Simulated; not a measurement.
# Simulated STM of 1T-TiS2, 3 layers, AA, part 3 of 3

What would an STM show on 1T-TiS2, 3 layers, AA at several biases?

Plane-wave DFT, r2SCAN-D4, built-in PAW (the session's first sound run).

So far. Step 2 (Relaxing the slab): The lattice constant a goes from 3.410 to 3.414 Å. Step 3 (Band densities for the images): Over the biases and setpoints the corrugation runs from 0.12 to 0.98 Å.

**4. Varying the input**

Level of this step: plane-wave DFT, r2SCAN-D4, built-in PAW; Tersoff-Hamann images.

A run with a changed input: it repeats the earlier run that gave the images with kpoints.mp_grid.grid from [24, 24, 1] to [5, 5, 1]; its output block differs too.

input.yaml

```yaml
crystal:
  lattice:
    - [3.4140318582, 0.0, 0.0]
    - [-1.7070159291, 2.9566383185, 0.0]
    - [0.0, 0.0, 31.409504923]
  atoms:
    - { symbol: S, position: [0.6666666667, 0.3333333333, 0.2706187194] }
    - { symbol: Ti, position: [0.0, 0.0, 0.3153437295] }
    - { symbol: S, position: [0.3333333333, 0.6666666667, 0.3599724261] }
    - { symbol: S, position: [0.6666666667, 0.3333333333, 0.4553500873] }
    - { symbol: Ti, position: [0.0, 0.0, 0.5] }
    - { symbol: S, position: [0.3333333333, 0.6666666667, 0.5446499127] }
    - { symbol: S, position: [0.6666666667, 0.3333333333, 0.6400275739] }
    - { symbol: Ti, position: [0.0, 0.0, 0.6846562705] }
    - { symbol: S, position: [0.3333333333, 0.6666666667, 0.7293812806] }
kpoints:
  mp_grid: { grid: [5, 5, 1] }
hamiltonian:
  xc: r2scan
  dispersion: d4
scf:
  occupations: { method: fermi_dirac, width: 0.05 }
  convergence: { dr2_threshold: 1.0e-09 }
  n_extra_bands: 16
efield:
  axis: 3
  dipole_correction: true
  ramp_position: 0.97
  ramp_width: 0.06
output:
  band_densities: [{ e_range: [-2.0, 0] }, { e_range: [0, 2.0] }]
  write_potential: true
  write_density: true
  volumetric_format: npy
```

Command:

```console
$ dft run input.yaml --threads 4 --pin off --max-ram 6144MiB --backend cpu --events-out ev --progress --plain --runs-dir out
```

Numbers of over 12 decimals in the logs are rounded to 6 here.

Log:

```text
[...]
Crystal: 9 atoms, lattice volume = 317.049 Å³
Basis set: ecut = 500 eV, 8083 PW (Γ), exchange–correlation on 100×100×960 points (64 copies of the dense FFT grid, shifted against one another)
Bands: 52, of which v1, the nominal top of the filled ones, is band 36 counted from 1 (35 counted from 0)
Symmetry: 6 space group operations
k-points: 5 of 25 (time reversal used)
[...]
SCF iter   1: F=—  HF=-12962.241764 eV  |F-HF|=—  |Δ(HF+E_count)|=         —  Δρ=1.68e-2  dr2=1.64e0  dr2_τ=1.40e-1  ethr=1.77e-3  p=-0.000 e·Å  D=-6.60e-14 V/Å  ΔV_dip=0.00 eV  dr2_dipole=3.85e-7  V_vac-E_F(+/−)=5.70/5.70 eV  ⟨swp⟩=7.6  Hψ=1173  notcnv=0  defer=1
[...]
SCF iter  13: F=-12962.180243 eV  HF=-12962.180243 eV  |F-HF|=1.13e-10  |Δ(HF+E_count)|=  2.09e-10  Δρ=1.19e-7  dr2=7.97e-11  dr2_τ=4.21e-12  ethr=1.00e-12  p=-0.000 e·Å  D=-1.21e-7 V/Å  ΔV_dip=0.00 eV  dr2_dipole=4.04e-12  V_vac-E_F(+/−)=5.96/5.96 eV  ⟨swp⟩=3.0  Hψ=638  notcnv=0
SCF 1 converged in 13 iterations: F = -12962.180243 eV  dr2 = 7.97e-11
[...]
SCF converged after 13 iterations
[...]
Free energy (F): -12962.180243 eV
[...]
Internal energy: -12962.169068 eV  (E = F + TS)
E sigma→0 (E₀):  -12962.174656 eV
Entropy (-TS):   -0.011175 eV (-1.242 meV/atom)
Fermi energy:    1.483887 eV
Dipole field:    D = 0.000002 V/Å  (p = 0.000004 e·Å, saw-weighted, corrected)
Work function:   Φ+ = 5.9621 eV   Φ− = 5.9622 eV
[...]
--- Band table (eV; the first three rows and the last of 5) ---
  k-point 0: bands = [... 32 lower, 1.3391, 1.3391, 1.3769, 1.3769, 1.9595, 1.9595, 1.9619, 1.9619, ... 12 higher]
  k-point 1: bands = [... 32 lower, 0.2904, 0.3417, 0.4696, 0.8334, 2.0312, 2.0707, 2.1059, 2.8845, ... 12 higher]
  k-point 2: bands = [... 32 lower, -0.2424, -0.1508, -0.0795, -0.0698, 1.6333, 1.7221, 1.7995, 3.0436, ... 12 higher]
  k-point 4: bands = [... 32 lower, -1.0847, -0.9198, -0.7691, -0.6095, 2.3496, 2.4269, 2.5011, 3.1306, ... 12 higher]
--- Band densities, each state counted as filled ---
  window                                       electrons  max residual (eV)  cut levels
  e_range: [-2, 0]                              7.360000             1.5e-6           0
  e_range: [0, 2]                              17.520000             2.8e-4           0
```

Elapsed: 17 s, on 4 threads of Arm Neoverse N1, shared host; peak memory 1.2 GiB; 64 s of CPU time.

| quantity | this run | earlier run | difference |
| --- | --- | --- | --- |
| decay constant at -2 V (Å⁻¹) | 1.437 | 1.440 | -0.0036 |
| corrugation at -2 V, setpoint from 2.5 Å (Å) | 0.7111 | 0.6750 | 0.036 |
| decay constant at +2 V (Å⁻¹) | 1.191 | 1.195 | -0.0044 |
| corrugation at +2 V, setpoint from 2.5 Å (Å) | 0.5243 | 0.5623 | -0.038 |

What moves beyond 0.01 in its unit (for the dipole 0.5 % and 5e-5 e·Å, for corrugations under 0.1 Å a tenth of their size): corrugation at +2 V, setpoint from 2.5 Å (-0.038 Å) and corrugation at -2 V, setpoint from 2.5 Å (+0.0361 Å).

The change shows in the results, which are not taken further.

**5. A changed input: efield.ramp_width = 0.15**

Another changed input: it repeats the earlier run that gave the images with efield.ramp_width from 0.06 to 0.15; its output block differs too.

Edit input.yaml of step 4 so:

```diff
@@ -16,3 +16,3 @@
 kpoints:
-  mp_grid: { grid: [5, 5, 1] }
+  mp_grid: { grid: [24, 24, 1] }
 hamiltonian:
@@ -28,3 +28,3 @@
   ramp_position: 0.97
-  ramp_width: 0.06
+  ramp_width: 0.15
 output:
```

Log:

```text
[...]
Crystal: 9 atoms, lattice volume = 317.049 Å³
Basis set: ecut = 500 eV, 8083 PW (Γ), exchange–correlation on 100×100×960 points (64 copies of the dense FFT grid, shifted against one another)
Bands: 52, of which v1, the nominal top of the filled ones, is band 36 counted from 1 (35 counted from 0)
Symmetry: 6 space group operations
k-points: 61 of 576 (time reversal used)
[...]
SCF iter   1: F=—  HF=-12962.367475 eV  |F-HF|=—  |Δ(HF+E_count)|=         —  Δρ=1.56e-2  dr2=1.41e0  dr2_τ=1.32e-1  ethr=1.77e-3  p=-0.012 e·Å  D=-6.66e-3 V/Å  ΔV_dip=0.21 eV  dr2_dipole=1.05e-3  V_vac-E_F(+/−)=5.84/5.63 eV  ⟨swp⟩=8.0  Hψ=14802  notcnv=0  defer=40
[...]
SCF iter  18: F=-12962.336632 eV  HF=-12962.336632 eV  |F-HF|=8.91e-10  |Δ(HF+E_count)|=  9.46e-11  Δρ=1.24e-7  dr2=5.53e-10  dr2_τ=2.97e-12  ethr=1.00e-12  p=-0.000 e·Å  D=-3.45e-6 V/Å  ΔV_dip=0.00 eV  dr2_dipole=3.86e-10  V_vac-E_F(+/−)=6.02/6.02 eV  ⟨swp⟩=3.0  Hψ=7690  notcnv=0
WARN: efield: at this solve's end the planar-averaged density reaches 1.23e-5 e/Å³ inside the ramp window [0.9382, 0.1518] (bound 1e-5 e/Å³); the window's nearer edge stands 3.73 Å from this solve's nearest atom along the axis. Its work functions, free energy, forces, stress, dipole, levels and responses can be off, and this figure does not tell by how much. A short vacuum, a low `basis.ecutwfc` or `basis.ecutrho_ratio` and negative occupations (`scf.occupations.method`) can put density there. See the manual's quickstart, § The vacuum guard
SCF 1 converged in 18 iterations: F = -12962.336632 eV  dr2 = 5.53e-10
[...]
SCF converged after 18 iterations
[...]
Free energy (F): -12962.336632 eV
[...]
Internal energy: -12962.335154 eV  (E = F + TS)
E sigma→0 (E₀):  -12962.335893 eV
Entropy (-TS):   -0.001478 eV (-0.164 meV/atom)
Fermi energy:    1.432082 eV
Dipole field:    D = 0.000018 V/Å  (p = 0.000031 e·Å, saw-weighted, corrected)
Work function:   Φ+ = 6.0156 eV   Φ− = 6.0160 eV
[...]
Vacuum region:   at the solve's end the planar-averaged density reaches 1.23e-5 e/Å³ inside the ramp window [0.9382, 0.1518] (bound 1e-5 e/Å³)
[...]
--- Band table (eV; the first three rows and the last of 61) ---
  k-point 0: bands = [... 32 lower, 1.3298, 1.3298, 1.3627, 1.3627, 1.9787, 1.9787, 1.9901, 1.9901, ... 12 higher]
  k-point 1: bands = [... 32 lower, 1.1410, 1.1490, 1.2050, 1.2389, 2.0592, 2.0761, 2.0808, 2.0948, ... 12 higher]
  k-point 2: bands = [... 32 lower, 0.8883, 0.8959, 0.9608, 0.9974, 2.1523, 2.1648, 2.1681, 2.3295, ... 12 higher]
  k-point 60: bands = [... 32 lower, -1.1404, -1.1404, -1.0292, -1.0291, 2.6966, 2.7135, 2.7163, 3.1192, ... 12 higher]
--- Band densities, each state counted as filled ---
  window                                       electrons  max residual (eV)  cut levels
  e_range: [-2, 0]                              8.340278             2.4e-6           0
  e_range: [0, 2]                              16.239583             3.9e-4           0
```

Elapsed: 3.1 min, on 4 threads; peak memory 2.1 GiB; 12 min of CPU time.

This step gave:

- dipole along the normal: 3.07e-5 e·Å

Tip height over the top atom over a1 and a2. Constant current at the density 3.254e-04 e/Å^3, sample bias -2 V.

Values in Å, 12 rows by 16 columns, each cell a mean:
```
2.14 2.22 2.34 2.43 2.51 2.57 2.60 2.62 2.61 2.59 2.55 2.48 2.40 2.30 2.19 2.12
2.27 2.37 2.47 2.55 2.62 2.66 2.68 2.68 2.67 2.63 2.58 2.50 2.40 2.30 2.21 2.19
2.39 2.49 2.58 2.64 2.69 2.72 2.72 2.71 2.69 2.64 2.57 2.49 2.39 2.29 2.25 2.29
2.49 2.57 2.64 2.69 2.73 2.74 2.74 2.72 2.68 2.62 2.54 2.45 2.35 2.29 2.31 2.38
2.54 2.61 2.67 2.71 2.73 2.74 2.72 2.69 2.64 2.56 2.48 2.38 2.31 2.30 2.36 2.44
2.57 2.62 2.67 2.70 2.71 2.70 2.67 2.62 2.56 2.48 2.39 2.31 2.27 2.31 2.39 2.48
2.56 2.60 2.64 2.65 2.65 2.63 2.59 2.53 2.46 2.37 2.29 2.24 2.25 2.31 2.41 2.48
2.51 2.54 2.56 2.57 2.55 2.52 2.48 2.41 2.34 2.27 2.22 2.21 2.25 2.31 2.39 2.45
2.43 2.45 2.46 2.45 2.43 2.40 2.35 2.31 2.27 2.23 2.22 2.23 2.26 2.30 2.35 2.39
2.31 2.32 2.32 2.31 2.31 2.30 2.30 2.30 2.30 2.30 2.30 2.30 2.29 2.29 2.30 2.30
2.18 2.18 2.20 2.23 2.28 2.32 2.36 2.40 2.41 2.41 2.40 2.37 2.33 2.29 2.24 2.20
2.09 2.12 2.21 2.29 2.38 2.44 2.49 2.52 2.52 2.51 2.49 2.44 2.37 2.29 2.20 2.12
```
Columns: a1 from 0 to 0.96; rows upwards: a2 from 0 to 0.96.

Tip height over the top atom over a1 and a2. Constant current at the density 3.775e-04 e/Å^3, sample bias +2 V.

Ten even steps from '_' (2.15 Å) to '@' (2.71 Å):
```
____..::--==++****##############****++==--::..____
__..::--==++****####%%%%%%%%####****++==--::..____
..::--==++**####%%%%%%%%%%%%%%####**++==--::......
::--==++**####%%%%@@@@@@@@%%%%####**++==--::......
--==++**####%%%%@@@@@@@@@@%%%%####**++==--::::::::
==++**####%%@@@@@@@@@@@@@@@@%%####**++==--::::::--
++****##%%%%@@@@@@@@@@@@@@%%%%##****++==--------==
++**##%%%%@@@@@@@@@@@@@@@@%%%%##**++++==------==++
**####%%@@@@@@@@@@@@@@@@@@%%####**++====----====++
**##%%%%@@@@@@@@@@@@@@@@%%%%##**++++====--====++++
####%%%%@@@@@@@@@@@@@@%%%%####**++============++**
####%%%%@@@@@@@@@@@@%%%%####**++++==========++++**
####%%%%%%%%@@%%%%%%%%####**++++============++++**
######%%%%%%%%%%%%######**++++==============++++**
**##################****++++======----======++++**
******########******++++++======------======++++++
++**************++++++========--------========++++
++++++++++++++++++============------============++
==================================================
----------------------==================----------
::::::::::::::------====================------::::
..........::::----======++++++++++======----::::..
______....::::--====++++++++++++++++====--::::....
______....::--==++++++**********++++++==--::....__
______..::--==++++****########****++++==--::..____
```
Columns: a1 from 0 to 0.96; rows upwards: a2 from 0 to 0.96.

| quantity | this run | earlier run | difference |
| --- | --- | --- | --- |
| decay constant at -2 V (Å⁻¹) | 1.440 | 1.440 | 3.7e-6 |
| corrugation at -2 V, setpoint from 2.5 Å (Å) | 0.6750 | 0.6750 | 5.5e-6 |
| decay constant at +2 V (Å⁻¹) | 1.195 | 1.195 | -5.0e-5 |
| corrugation at +2 V, setpoint from 2.5 Å (Å) | 0.5623 | 0.5623 | 2.0e-5 |

Nothing in the table moves by 0.01 in its unit. The run took 18 SCF cycles against 17.

**6. Outcome**

| Quantity | Value |
| --- | --- |
| filled states, sample bias -1.2 V, setpoint the mean density at 2.5 Å | corrugation 0.54 Å, highest over S |
| filled states, sample bias -1.2 V, setpoint the mean density at 4 Å | corrugation 0.13 Å, highest over S |
| filled states, sample bias -2 V, setpoint the mean density at 2.5 Å | corrugation 0.68 Å, highest over S |
| filled states, sample bias -2 V, setpoint the mean density at 4 Å | corrugation 0.19 Å, highest over S |
| filled states, sample bias -2.8 V, setpoint the mean density at 2.5 Å | corrugation 0.71 Å, highest over S |
| filled states, sample bias -2.8 V, setpoint the mean density at 4 Å | corrugation 0.22 Å, highest over S |
| empty states, sample bias +1.2 V, setpoint the mean density at 2.5 Å | corrugation 0.98 Å, highest over S |
| empty states, sample bias +1.2 V, setpoint the mean density at 4 Å | corrugation 0.34 Å, highest over S |
| empty states, sample bias +2 V, setpoint the mean density at 2.5 Å | corrugation 0.56 Å, highest over S |
| empty states, sample bias +2 V, setpoint the mean density at 4 Å | corrugation 0.14 Å, highest over S |
| empty states, sample bias +2.8 V, setpoint the mean density at 2.5 Å | corrugation 0.51 Å, highest over S |
| empty states, sample bias +2.8 V, setpoint the mean density at 4 Å | corrugation 0.12 Å, highest over S |

The bright spots lie over S in the filled states and over S in the empty states, with corrugations from 0.12 to 0.98 Å. Between 3 and 5 Å the density falls as exp(−2κz) with κ from 1.19 to 1.48 Å⁻¹, so the current drops by a factor of 11 to 19 per ångström. Biases count from the Fermi level of the run, which lies in the gap, so windows that don't reach a band edge give no image. The Tersoff-Hamann model takes an s-wave tip and leaves out forces between tip and sample. Images nearer than 3 Å are at the edge of what it can describe.

[Logs are printed without paths, hosts, clocks, repeated set-up lines and the standing remarks that a program may print on its own settings, such as how far it seeks lower states.]

[Hosts, paths, dates, database ids (printed as entryN), source tags and the programs' standing remarks are cut or masked in the printed files.]
